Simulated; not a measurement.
# Co(0001) / 2 layers graphene / Co(0001) under bias

How does Co(0001) / 2 layers graphene / Co(0001) conduct as the bias rises, and where does the voltage fall?

Program: an electronic-structure code. Level of theory: plane-wave DFT, PBE+D3(BJ), PAW files, collinear spin; relaxation of a short slab with its lowest layers held; PAW set soft_1, in the first sound run; inputs show where later runs differ. Results are calculated unless marked as measured.

## Step 1: The structure

The cell holds 12 atoms: 8 Co and 4 C. Cell: a = 2.505 Å, b = 2.505 Å, c = 34.818 Å, α = 90.0°, β = 90.0°, γ = 120.0°. It derives from C and Co. Vacuum lies along c.

## Step 2: Relaxing the junction's middle

The distances at the junction aren't known in advance. A short slab of four layers a side finds them cheaply; its lowest layers are held. D3(BJ) dispersion is added in case the barrier binds weakly; it also acts between the metal's atoms, where it tends to overbind.

File input.yaml:

```yaml
crystal:
  lattice:
    - [2.5054, 0.0, 0.0]
    - [-1.2527, 2.1697400466, 0.0]
    - [0.0, 0.0, 34.8179]
  atoms:
    - { symbol: Co, position: [0.3333333333, 0.6666666667, 0.1723251546], spin: 2.0 }
    - { symbol: Co, position: [0.0, 0.0, 0.2310492591], spin: 2.0 }
    - { symbol: Co, position: [0.3333333333, 0.6666666667, 0.2897733637], spin: 2.0 }
    - { symbol: Co, position: [0.0, 0.0, 0.3484974683], spin: 2.0 }
    - { symbol: C, position: [0.0, 0.0, 0.4088112724] }
    - { symbol: C, position: [0.3333333333, 0.6666666667, 0.4088112724] }
    - { symbol: C, position: [0.0, 0.0, 0.5050261503] }
    - { symbol: C, position: [0.6666666667, 0.3333333333, 0.5050261503] }
    - { symbol: Co, position: [0.0, 0.0, 0.5653399544], spin: 2.0 }
    - { symbol: Co, position: [0.3333333333, 0.6666666667, 0.624064059], spin: 2.0 }
    - { symbol: Co, position: [0.0, 0.0, 0.6827881636], spin: 2.0 }
    - { symbol: Co, position: [0.3333333333, 0.6666666667, 0.7415122681], spin: 2.0 }
magnetization:
  spin_polarized: true
kpoints:
  mp_grid: { grid: [12, 12, 1] }
hamiltonian:
  xc: pbe
  dispersion: d3bj
  pseudopotentials: { kind: paw, paw: { folder: soft_1 } }
scf:
  occupations: { method: fermi_dirac, width: 0.1 }
relax:
  f_tol: 0.03
  max_steps: 80
  constraints: [{ sites: [0, 1] }]
output:
  write_potential: true
  write_density: true
  volumetric_format: npy
```

Launch:

```bash
$ dft run input.yaml --threads 4 --pin off --max-ram 15360MiB --backend cpu --events-out ev --progress --plain --runs-dir out
```

Numbers of over 12 decimals in the logs are rounded to 6 here.

What it wrote:

```text
Engine: dft, aarch64-unknown-linux-gnu
Pseudopotentials: kind: paw
Pseudopotential: Co, paw, valence charge 17, recommended cutoff 420 eV (normal), soft_1/Co.paw
Pseudopotential: C, paw, valence charge 4, recommended cutoff 420 eV (normal), soft_1/C.paw
Functional definition: PBE
  parameter kappa = 0.804
  parameter beta = 0.066725
  exchange = pbe_x(kappa = kappa, mu = beta*pi^2/3)
  correlation = pbe_c(beta = beta)
Crystal: 12 atoms, lattice volume = 189.272 Å³
Basis set: ecut = 420 eV, 3687 PW (Γ), exchange–correlation on 36×36×480 points (8 copies of the dense FFT grid, shifted against one another)
Bands: 101, of which v1, the nominal top of the filled ones, is band 76 counted from 1 (75 counted from 0)
Symmetry: 6 space group operations
Space group: P3m1 (ITA 156), of the structure as read, at distance tolerance 5.7e-5 Å
Magnetic group: BNS 156.49 (UNI 1279), of the structure as read, at distance tolerance 5.7e-5 Å
k-points: 19 of 144 (time reversal used)
Non-local potential: Co, projectors of the file, l = 0: 3, l = 1: 2, l = 2: 3, l = 3: 1
Non-local potential: C, projectors of the file, l = 0: 2, l = 1: 2, l = 2: 1
PAW form: soft (Blöchl's): semilocal exchange-correlation on the pseudo side does not see the compensation charge
PAW one-centre angular grid: Co, 590 points (default); XC on 64 Gauss nodes
PAW one-centre angular grid: C, 110 points (default); XC on 64 Gauss nodes
Initial density: superposition of atomic densities (neutral atoms: chi_scale 0, normalization atom)
Starting moments: Σ|m| = 16 μB on 8 of 12 sites
Initial wavefunctions: pseudopotential atomic-orbital guess
Functional: x = pbe(κ = 0.804, μ = 0.219515), c = pbe(β = 0.066725)
SCF iter   1: F=—  HF=-42011.321534 eV  |F-HF|=—  |Δ(HF+E_count)|=         —  Δρ=4.71e-2 (↑2.96e-2 ↓4.71e-2)  dr2=1.24e1  dr2_m=4.66e-1  M=14.661 μB ∫|m|=15.345 μB  β_m=0.30  ethr=3.10e-3  ⟨swp⟩=7.1  Hψ=16140  notcnv=0  defer=127
Mixer restart at iter 1: flushing history
preconditioner: auto → LDOS  [metal: Δε(μ)=0.071 eV  Ē_g=8.711 eV  σ=0.100 eV  W_gap=0.18  n_scr=28 (ndim 8)  ℏωp=25.3 eV  f_vac=0.339  D(μ)=7.93/eV (n_scr^D=30)]
spin=Collinear: LDOS preconditioning applied to the charge; magnetization (m = ρ↑ − ρ↓) channel mixes plain (no charge-response kernel on spin).
SCF iter   2: F=—  HF=-42009.041686 eV  |F-HF|=—  |Δ(HF+E_count)|=    2.28e0  Δρ=2.71e-2 (↑2.71e-2 ↓2.04e-2)  dr2=3.07e0  dr2_m=2.96e-1  M=14.505 μB ∫|m|=15.375 μB  β_m=0.37  ethr=3.10e-3  ⟨swp⟩=2.7  Hψ=6621  notcnv=0  defer=297
SCF iter   3: F=—  HF=-42011.327951 eV  |F-HF|=—  |Δ(HF+E_count)|=    2.29e0  Δρ=1.24e-2 (↑1.24e-2 ↓1.05e-2)  dr2=7.54e-1  dr2_m=8.10e-2  M=14.201 μB ∫|m|=15.286 μB  β_m=0.48  ethr=2.02e-3  ⟨swp⟩=2.3  Hψ=6285  notcnv=0  defer=300
SCF iter   4: F=—  HF=-42013.084318 eV  |F-HF|=—  |Δ(HF+E_count)|=    1.76e0  Δρ=8.74e-3 (↑5.24e-3 ↓8.74e-3)  dr2=2.31e-1  dr2_m=3.02e-2  M=13.709 μB ∫|m|=15.102 μB  β_m=0.74  ethr=4.96e-4  ⟨swp⟩=2.6  Hψ=6588  notcnv=0  defer=315
SCF iter   5: F=—  HF=-42013.494940 eV  |F-HF|=—  |Δ(HF+E_count)|=         —  Δρ=7.53e-3 (↑5.03e-3 ↓7.53e-3)  dr2=1.21e-1  dr2_m=5.88e-2  M=13.179 μB ∫|m|=14.707 μB  β_m=0.74  ethr=1.52e-4  ⟨swp⟩=2.2  Hψ=6040  notcnv=0  defer=341
SCF iter   6: F=—  HF=-42013.513820 eV  |F-HF|=—  |Δ(HF+E_count)|=   1.89e-2  Δρ=3.79e-3 (↑3.79e-3 ↓2.74e-3)  dr2=6.08e-2  dr2_m=6.33e-3  M=13.112 μB ∫|m|=14.661 μB  β_m=0.74  ethr=7.94e-5  ⟨swp⟩=2.1  Hψ=6639  notcnv=0  defer=354
SCF iter   7: F=—  HF=-42013.515042 eV  |F-HF|=—  |Δ(HF+E_count)|=   1.22e-3  Δρ=3.36e-3 (↑3.36e-3 ↓3.13e-3)  dr2=7.04e-2  dr2_m=2.41e-3  M=13.095 μB ∫|m|=14.639 μB  β_m=0.60  ethr=4.00e-5  ⟨swp⟩=2.6  Hψ=7415  notcnv=0  defer=345
SCF iter   8: F=—  HF=-42013.501734 eV  |F-HF|=—  |Δ(HF+E_count)|=   1.33e-2  Δρ=4.73e-4 (↑4.33e-4 ↓4.73e-4)  dr2=1.41e-3  dr2_m=1.36e-4  M=13.085 μB ∫|m|=14.633 μB  β_m=0.52  ethr=4.00e-5  ⟨swp⟩=2.6  Hψ=7141  notcnv=0  defer=352
SCF iter   9: F=—  HF=-42013.501595 eV  |F-HF|=—  |Δ(HF+E_count)|=   1.39e-4  Δρ=1.43e-4 (↑1.43e-4 ↓1.26e-4)  dr2=1.13e-4  dr2_m=9.29e-6  M=13.078 μB ∫|m|=14.630 μB  β_m=0.48  ethr=9.27e-7  ⟨swp⟩=2.6  Hψ=6210  notcnv=0  defer=354
SCF iter  10: F=—  HF=-42013.501589 eV  |F-HF|=—  |Δ(HF+E_count)|=   5.78e-6  Δρ=6.58e-5 (↑4.47e-5 ↓6.58e-5)  dr2=1.52e-5  dr2_m=3.75e-6  M=13.077 μB ∫|m|=14.629 μB  β_m=0.59  ethr=7.40e-8  ⟨swp⟩=2.0  Hψ=5438  notcnv=0  defer=354
SCF iter  11: F=—  HF=-42013.501603 eV  |F-HF|=—  |Δ(HF+E_count)|=   1.31e-5  Δρ=9.16e-5 (↑2.64e-5 ↓9.16e-5)  dr2=6.03e-5  dr2_m=2.61e-6  M=13.075 μB ∫|m|=14.628 μB  β_m=0.63  ethr=9.97e-9  ⟨swp⟩=2.1  Hψ=5671  notcnv=0  defer=354
SCF iter  12: F=-42013.501596 eV  HF=-42013.501604 eV  |F-HF|=7.55e-6  |Δ(HF+E_count)|=   1.28e-6  Δρ=3.98e-5 (↑2.35e-5 ↓3.98e-5)  dr2=8.07e-6  dr2_m=3.24e-7  M=13.075 μB ∫|m|=14.629 μB  ethr=9.97e-9  ⟨swp⟩=10.1  Hψ=31513  notcnv=0
SCF 1 converged in 12 iterations: F = -42013.501596 eV  dr2 = 8.07e-6
  greatest PAW one-centre occupation: 1.001 electrons in one spin orbital (limit 2), on the Co atom at site 8 (counted from 0), in its partial waves of l = 1
relax step   1: F+E_penalty+E_count = -42013.50159623 eV  Δ(F+E_penalty+E_count) = +0.000e0 eV  max|allowed force component| = 6.960e-1 eV/Å  Δτ_max = 0.0000 Å  (12 SCF iters, dr2 threshold 2.25e-5 eV, accepted)
Initial density: handed on by an earlier stage of this run
Starting moments: Σ|m| = 16 μB on 8 of 12 sites; this step starts from the density that it was given
Initial wavefunctions: those handed on with the density
iter 1 solved again at ethr=3.17e-4 eV; its pass at ethr=3.10e-3 eV (dr2=4.82e-1 eV) is discarded
SCF iter   1: F=—  HF=-42013.637552 eV  |F-HF|=—  |Δ(HF+E_count)|=         —  Δρ=6.48e-3 (↑6.48e-3 ↓6.18e-3)  dr2=4.74e-1  dr2_m=2.32e-2  M=13.008 μB ∫|m|=14.533 μB  β_m=0.30  ethr=3.17e-4  ⟨swp⟩=1.1  Hψ=15411  notcnv=0  defer=317
preconditioner: auto → LDOS  [metal: Δε(μ)=0.013 eV  Ē_g=8.599 eV  σ=0.100 eV  W_gap=0.03  n_scr=28 (ndim 8)  ℏωp=25.3 eV  f_vac=0.370  D(μ)=8.00/eV (n_scr^D=30)]
spin=Collinear: LDOS preconditioning applied to the charge; magnetization (m = ρ↑ − ρ↓) channel mixes plain (no charge-response kernel on spin).
SCF iter   2: F=—  HF=-42013.601187 eV  |F-HF|=—  |Δ(HF+E_count)|=   3.64e-2  Δρ=3.99e-3 (↑3.99e-3 ↓3.92e-3)  dr2=1.20e-1  dr2_m=8.99e-3  M=13.006 μB ∫|m|=14.538 μB  β_m=0.43  ethr=3.12e-4  ⟨swp⟩=2.0  Hψ=4597  notcnv=0  defer=345
SCF iter   3: F=—  HF=-42013.602977 eV  |F-HF|=—  |Δ(HF+E_count)|=   1.79e-3  Δρ=1.61e-3 (↑1.61e-3 ↓1.26e-3)  dr2=6.01e-3  dr2_m=1.82e-3  M=13.000 μB ∫|m|=14.533 μB  β_m=0.45  ethr=7.92e-5  ⟨swp⟩=2.0  Hψ=5574  notcnv=0  defer=355
[...]
SCF iter   2: F=—  HF=-42013.650434 eV  |F-HF|=—  |Δ(HF+E_count)|=   3.73e-4  Δρ=2.38e-4 (↑2.38e-4 ↓1.67e-4)  dr2=5.41e-4  dr2_m=3.23e-5  M=12.914 μB ∫|m|=14.414 μB  β_m=0.47  ethr=2.60e-6  ⟨swp⟩=2.0  Hψ=5851  notcnv=0  defer=350
SCF iter   3: F=—  HF=-42013.650439 eV  |F-HF|=—  |Δ(HF+E_count)|=   5.47e-6  Δρ=1.22e-4 (↑1.22e-4 ↓1.10e-4)  dr2=1.95e-5  dr2_m=1.11e-5  M=12.914 μB ∫|m|=14.414 μB  β_m=0.52  ethr=3.56e-7  ⟨swp⟩=2.0  Hψ=5098  notcnv=0  defer=350
SCF iter   4: F=—  HF=-42013.650454 eV  |F-HF|=—  |Δ(HF+E_count)|=   1.50e-5  Δρ=5.08e-5 (↑5.08e-5 ↓4.98e-5)  dr2=2.60e-5  dr2_m=2.17e-6  M=12.914 μB ∫|m|=14.414 μB  β_m=0.58  ethr=1.28e-8  ⟨swp⟩=2.9  Hψ=7083  notcnv=0  defer=350
SCF iter   5: F=—  HF=-42013.650459 eV  |F-HF|=—  |Δ(HF+E_count)|=   4.70e-6  Δρ=2.80e-5 (↑2.80e-5 ↓2.49e-5)  dr2=4.57e-6  dr2_m=4.57e-7  M=12.914 μB ∫|m|=14.413 μB  β_m=0.51  ethr=1.28e-8  ⟨swp⟩=2.0  Hψ=5082  notcnv=0  defer=350
SCF iter   6: F=—  HF=-42013.650459 eV  |F-HF|=—  |Δ(HF+E_count)|=   6.05e-7  Δρ=1.21e-5 (↑1.21e-5 ↓1.06e-5)  dr2=4.64e-7  dr2_m=1.68e-7  M=12.914 μB ∫|m|=14.413 μB  β_m=0.63  ethr=3.00e-9  ⟨swp⟩=2.1  Hψ=5472  notcnv=0  defer=350
SCF iter   7: F=—  HF=-42013.650460 eV  |F-HF|=—  |Δ(HF+E_count)|=   3.23e-7  Δρ=5.69e-6 (↑5.69e-6 ↓5.51e-6)  dr2=4.53e-7  dr2_m=3.48e-8  M=12.914 μB ∫|m|=14.413 μB  β_m=0.64  ethr=3.06e-10  ⟨swp⟩=2.8  Hψ=6968  notcnv=0  defer=350
SCF iter   8: F=—  HF=-42013.650460 eV  |F-HF|=—  |Δ(HF+E_count)|=   7.43e-8  Δρ=4.15e-6 (↑4.15e-6 ↓3.68e-6)  dr2=2.01e-7  dr2_m=1.07e-8  M=12.914 μB ∫|m|=14.413 μB  β_m=0.58  ethr=2.98e-10  ⟨swp⟩=2.0  Hψ=5184  notcnv=0  defer=350
SCF iter   9: F=—  HF=-42013.650460 eV  |F-HF|=—  |Δ(HF+E_count)|=  9.46e-11  Δρ=4.52e-6 (↑2.26e-6 ↓4.52e-6)  dr2=2.08e-7  dr2_m=3.36e-9  M=12.914 μB ∫|m|=14.413 μB  β_m=0.57  ethr=1.32e-10  ⟨swp⟩=2.1  Hψ=5201  notcnv=0  defer=350
SCF iter  10: F=—  HF=-42013.650460 eV  |F-HF|=—  |Δ(HF+E_count)|=   1.35e-9  Δρ=5.67e-6 (↑1.63e-6 ↓5.67e-6)  dr2=2.06e-7  dr2_m=8.35e-9  M=12.914 μB ∫|m|=14.413 μB  β_m=0.54  ethr=1.32e-10  ⟨swp⟩=1.4  Hψ=4059  notcnv=0  defer=350
SCF iter  11: F=-42013.650460 eV  HF=-42013.650460 eV  |F-HF|=8.02e-8  |Δ(HF+E_count)|=   2.26e-9  Δρ=3.69e-6 (↑8.02e-7 ↓3.69e-6)  dr2=8.41e-8  dr2_m=3.90e-9  M=12.914 μB ∫|m|=14.413 μB  ethr=6.58e-11  ⟨swp⟩=8.0  Hψ=23904  notcnv=0
SCF 7 converged in 11 iterations: F = -42013.650460 eV  dr2 = 8.41e-8
relax step   7: F+E_penalty+E_count = -42013.65045967 eV  Δ(F+E_penalty+E_count) = -1.290e-4 eV  max|allowed force component| = 2.381e-2 eV/Å  Δτ_max = 0.0106 Å  (11 SCF iters, accepted)
NSCF: frozen V_eff on 19 k-points
the band table was solved once a step of the walk had ended and its energy, with any forces and stress, was formed, with the checks that follow a solve (21300 applications of the Hamiltonian). They found nothing against the state; the energy, forces and stress were not computed again (output.eigenvalues in the input reference)
WARN: The output density's exchange-correlation potential varies sharply where the density is thin. Do not read a vacuum level from v_tot or v_xc, or from such a field of the output density. On a cell that repeats whose density bears no net charge and no dipole along the vacuum's axis use v_es (v_loc + v_h of the components); under efield.dipole_correction with no amplitude use v_es + v_field, which holds any externa [...]
an SCF from antiferromagnetic starting moments (-2.00, -2.00, -2.00, -2.00, 0.00, 0.00, 0.00, 0.00, 2.00, 2.00, 2.00, 2.00 Bohr magnetons, atom by atom) was not made, so that it is not known whether that order lies lower: the deck asks for what bars it, or types moments that do (magnetization.spin_polarized, in the input reference, names some of the keys), or the run goes by scf.lower_state_search: light, the default, which as a rule tries one only behind a close that has lost an order of both signs, or on which an open d or half-filled 4f shell of a PAW file has lost a moment that was set nearer to Hund's than to what is left; [rest of the remark cut]
SCF converged after 11 iterations
Magnetization: 12.9140 μB (82.4570 up, 69.5430 down)
Absolute magnetization: 14.4278 μB (∫|ρ↑−ρ↓|, with the PAW one-centre terms)
Spin contamination: 0.2926 ħ² per cell (⟨S²⟩ above its minimum at these occupations)
Per-site moments (μB) at R_I (Å): [(1.802271, 1.033141), (1.738816, 1.018708), (1.676057, 0.994086), (1.528161, 0.865011), (-0.032387, 0.596743), (0.030994, 0.596743), (-0.028287, 0.596731), (0.025664, 0.596731), (1.538928, 0.864819), (1.667175, 0.994499), (1.717284, 0.997685), (1.772573, 0.997685)]
Free energy (F): -42013.650460 eV
Harris-Foulkes:  -42013.650460 eV  (|F-HF|=8.02e-8)
Internal energy: -42013.395260 eV  (E = F + TS)
E sigma→0 (E₀):  -42013.522860 eV
Entropy (-TS):   -0.255200 eV (-21.267 meV/atom)
Fermi energy:    8.369841 eV
--- Per-component energies (eV) ---
  E_band       = -3387.143600
  E_kinetic    = 2688.341846
  E_local      = -296826.046712  (includes V_loc(G=0)·N_el)
  E_nonlocal   = 3575.433238
  E_hartree    = 146414.260456
  E_xc         = -923.549851
  E_vxc        = -1178.254845  (∫ρ·V_xc dr)
  E_paw        = -12978.316994  (= ΣΔE_a)
  E_vpaw       = -4475.157396  (= ΣTr[D̂ρ^β])
  E_aug_tail   = -0.000106  (compensation charges beyond the density's cutoff)
  E_ewald      = 116039.900166
  E_disp       = -3.417305  (pairwise vdW)
  E_smearing   = -0.255200  (= −TS)
  E_closure    = -0.000000  (closes the sum)
  Σ components = -42013.650460   (vs F -42013.650460, Δ=0.00e0)
--- Forces (eV/Å), atoms counted from 1 ---
  atom   1  Co     0.00000000     0.00000000     0.57324934
  atom   2  Co    -0.00000000     0.00000000    -0.57373577
  atom   3  Co    -0.00000000    -0.00000000     0.00020568
  atom   4  Co    -0.00000000    -0.00000000     0.02381300
  atom   5  C      0.00000000    -0.00000000    -0.01325647
  atom   6  C      0.00000000     0.00000000    -0.00840834
  atom   7  C      0.00000000     0.00000000     0.00818828
  atom   8  C     -0.00000000    -0.00000000     0.00519502
  atom   9  Co    -0.00000000     0.00000000    -0.01469451
  atom  10  Co    -0.00000000    -0.00000000     0.00045594
  atom  11  Co     0.00000000     0.00000000    -0.00006498
  atom  12  Co     0.00000000     0.00000000    -0.00080080
  max |Σ_I F_I| component: 1.46e-4 eV/Å
--- Band table (eV; the first three rows and the last of 38) ---
  k-point 0 ↑: bands = [... 72 lower, 6.5460, 6.5460, 6.9295, 6.9295, 6.9615, 6.9615, 7.2797, 7.2797, ... 21 higher]
  k-point 1 ↑: bands = [... 72 lower, 6.4790, 6.5186, 6.7958, 6.8756, 6.9061, 6.9412, 7.0714, 7.1191, ... 21 higher]
  k-point 2 ↑: bands = [... 72 lower, 6.5161, 6.5604, 6.5635, 6.6521, 6.8704, 6.9165, 7.1433, 7.1897, ... 21 higher]
  k-point 18 ↓: bands = [... 72 lower, 9.1022, 9.1145, 9.2199, 9.3227, 9.3584, 9.3698, 9.3747, 9.3941, ... 21 higher]
--- Relaxed structure (7 steps of the walk, 7 accepted, 0 SCFs on fresh bases) ---
  F+E_penalty+E_count = -42013.65045967 eV   max|allowed force component| = 2.381e-2 eV/Å
  atoms:
    - { symbol: Co, position: [0.333333, 0.666667, 0.1723251546] }
    - { symbol: Co, position: [-6.16790569308002e-18, -2.3129646349050073e-17, 0.231049] }
    - { symbol: Co, position: [0.333333, 0.666667, 0.288538] }
    - { symbol: Co, position: [-1.436254851134141e-17, -2.3129646349050073e-17, 0.343898] }
    - { symbol: C, position: [-1.4516256813898275e-17, -2.312964634905008e-17, 0.404125] }
    - { symbol: C, position: [0.333333, 0.666667, 0.403513] }
    - { symbol: C, position: [-2.0168872237733192e-17, -2.3129646349050082e-17, 0.497167] }
    - { symbol: C, position: [0.666667, 0.333333, 0.497720] }
    - { symbol: Co, position: [-2.034634005042219e-17, -2.3129646349050082e-17, 0.557382] }
    - { symbol: Co, position: [0.333333, 0.666667, 0.612777] }
    - { symbol: Co, position: [-2.807260696376855e-17, -2.3129646349050058e-17, 0.670493] }
    - { symbol: Co, position: [0.333333, 0.666667, 0.726166] }
```

Wall time 3.5 min (4 threads of Arm Neoverse V1, shared host); peak memory 1.1 GiB.

Step by step:

```
step  energy less that of the first step (eV)  largest force component (eV/Å)
   1                                   0.0000                          0.6960
   2                                  -0.1038                          0.3805
   3                                  -0.1422                          0.0626
   4                                  -0.1464                          0.0303
   5                                  -0.1480                          0.0389
   6                                  -0.1487                          0.0335
   7                                  -0.1489                          0.0238
```

The run keeps the 6 symmetry operations that it works with, so distortions that break them were not tested.

The atoms that moved most (Å):

```
atom     dx     dy      dz  length
Co12  0.000  0.000  -0.534   0.534
Co11  0.000  0.000  -0.428   0.428
Co10  0.000  0.000  -0.393   0.393
 Co9  0.000  0.000  -0.277   0.277
  C7  0.000  0.000  -0.274   0.274
  C8  0.000  0.000  -0.254   0.254
  C6  0.000  0.000  -0.184   0.184
  C5  0.000  0.000  -0.163   0.163
```

This step gave:

```
free energy             : -42013.6505 eV
energy at zero smearing : -42013.5229 eV
Fermi energy            : 8.370 eV
magnetization           : 12.91 μB
absolute magnetization  : 14.43 μB
```

The largest force component on a free atom ends at 0.024 eV/Å, under the tolerance of 0.03, after 7 steps.

(Continued in part 2 of 3.)

[Logs are printed without paths, hosts, clocks, repeated set-up lines and the standing remarks that a program may print on its own settings, such as how far it seeks lower states.]

[Hosts, paths, dates, database ids (printed as entryN), source tags and the programs' standing remarks are cut or masked in the printed files.]
